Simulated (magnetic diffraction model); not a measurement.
**TmScCo12P7: the ordered moment from one line**

Space group P-6 (no. 174), a = 8.7160 Å, c = 3.6040 Å.

```csv
site,atom,x,y,z
1b,Tm,0,0,1/2
3k,Co,0.2033,0.4404,1/2
3j,Co,0.4475,0.5174,0
3k,Co,0.3983,0.2939,1/2
3j,Co,0.9564,0.2320,0
1e,Sc,2/3,1/3,0
3j,P,0.2245,0.2664,0
3k,P,0.6316,0.5511,1/2
1c,P,1/3,2/3,0
```

The compound is invented for this exercise: a known structure type with other elements, its cell scaled to their sizes and not relaxed.

Only Tm is taken to order (form factors of Tm3+); orders and moment sizes are assumed, and not adapted to the symmetry. Radiation: neutrons of λ = 2.52 Å, 8° to 70°; isotropic B of 0.13 Å² (Tm), 0.15 Å² (Co), 0.18 Å² (Sc) and 0.22 Å² (P). Simulated constant-wavelength pattern: nuclear and magnetic terms add, the magnetic one as |2.695 fm × Σ f S⊥ exp(2πi Q·r) exp(−B s²)|², summed over all Q at one angle with the factor 1/(sin²θ cos θ). For collinear order S is the moment m, which repeats by lattice and centring translations R with the sign exp(−2πi k·R). Free-ion form factors, Sears's scattering lengths of 1992, no absorption; a label names one of the reflections at its angle. The strongest nuclear line in the range is 100, and lines under 0.2 are left out.

In a first state the assumed order is k = (0 0 0), collinear moments along [120], 5.4 μB on Tm, with this pattern:

```
2θ (°)    index  nuclear  magnetic
 19.22  (1 0 0)     10.0      20.5
 33.61  (1 1 0)      5.3       6.6
 39.01  (2 0 0)      2.1       4.9
 40.93  (0 0 1)      1.7       3.0
 45.59  (1 0 1)      1.9      12.9
 52.42  (2 1 0)      9.4       5.3
 53.96  (1 1 1)     10.4       8.0
 57.82  (2 0 1)     29.4       6.7
 60.10  (3 0 0)     16.6       2.0
 68.56  (2 1 1)    100.0       8.7
```

**Question.** Nearer the ordering temperature the line at 19.22° has total intensity 24.9 on the same scale, and all moments have shrunk alike. How large is the Tm moment?

The nuclear part, 10.0, stays, so the magnetic part is 14.8 against 20.5. It goes as m², so m = 5.4 × √(14.8/20.5) = 4.59 μB; the value used was 4.59 μB.

[Logs are printed without paths, hosts, clocks, repeated set-up lines and the standing remarks that a program may print on its own settings, such as how far it seeks lower states.]
